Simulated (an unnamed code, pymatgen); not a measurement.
# An unknown phase: cell and symmetry from its lines

Radiation: Cu Kα1 X-rays, λ = 1.54056 Å. One phase. Its formula is Zn3InN. Its calculated density is 7.17 g/cm³.

Simulated with pymatgen: kinematic powder X-ray diffraction, neutral independent atoms without anomalous dispersion, Lorentz-polarisation factor of an unpolarised beam without monochromator; isotropic B of 0.58 Å² (In), 0.82 Å² (Zn) and 1.33 Å² (N). Listed are lines of intensity 2 or more between 5° and 120°.

2θ in degrees (relative intensity): 21.026 (3.0), 29.907 (10), 36.846 (100), 42.805 (56), 53.094 (3.2), 62.138 (32), 74.479 (30), 78.404 (10), 93.745 (4.4), 105.371 (13), 109.369 (14)

Q: What are the crystal system, the lattice parameters and the possible space groups?

Take 1/d² = (2 sin θ/λ)² for each line. The values are whole multiples N of one number, 0.056109 Å⁻², so the metric is cubic with N = h² + k² + l².

| 2θ (°) | 1/d² (Å⁻²) | N | hkl | a = d√N (Å) |
| --- | --- | --- | --- | --- |
| 21.026 | 0.05611 | 1 | 100 | 4.2217 |
| 29.907 | 0.11222 | 2 | 110 | 4.2217 |
| 36.846 | 0.16833 | 3 | 111 | 4.2216 |
| 42.805 | 0.22444 | 4 | 200 | 4.2217 |
| 53.094 | 0.33666 | 6 | 211 | 4.2217 |
| 62.138 | 0.44887 | 8 | 220 | 4.2217 |
| 74.479 | 0.61720 | 11 | 311 | 4.2217 |
| 78.404 | 0.67331 | 12 | 222 | 4.2217 |
| 93.745 | 0.89774 | 16 | 400 | 4.2217 |
| 105.371 | 1.06607 | 19 | 331 | 4.2217 |
| 109.369 | 1.12218 | 20 | 420 | 4.2217 |

Cell: a = 4.2217 Å; volume 75.2 Å³.

In the true structure no condition holds for general hkl: the lattice is primitive. The space group sets no further condition on zones or rows. Absences alone leave P23, Pm-3, P432, P-43m and Pm-3m; intensities must choose among them.

Z = ρV/(1.6605 M) = 7.17 × 75.2/(1.6605 × 325.05) = 1.00, so Z = 1.

Structure used (Zn3InN, Pm-3m (no. 221)):

| site | atom | x | y | z |
| --- | --- | --- | --- | --- |
| 1a | In | 0 | 0 | 0 |
| 3c | Zn | 0 | 1/2 | 1/2 |
| 1b | N | 1/2 | 1/2 | 1/2 |

A made-up structure: cell and coordinates come from a PBEsol relaxation of a made-up starting structure.

Measured cost of the runs behind these results (Zn3InN), all on 4 threads of AMD EPYC 9R14 (Zen 4), shared host:

| program | run | level | atoms | k-mesh | cutoff | wall time |
| --- | --- | --- | --- | --- | --- | --- |
| pymatgen | X-ray powder pattern | – | – | – | – | 1.4 s |
| unnamed code | cell relaxation | PBEsol | 5 | 7×7×7 | 420 eV | 4.1 s |

[A formula made up here can match a known compound.]
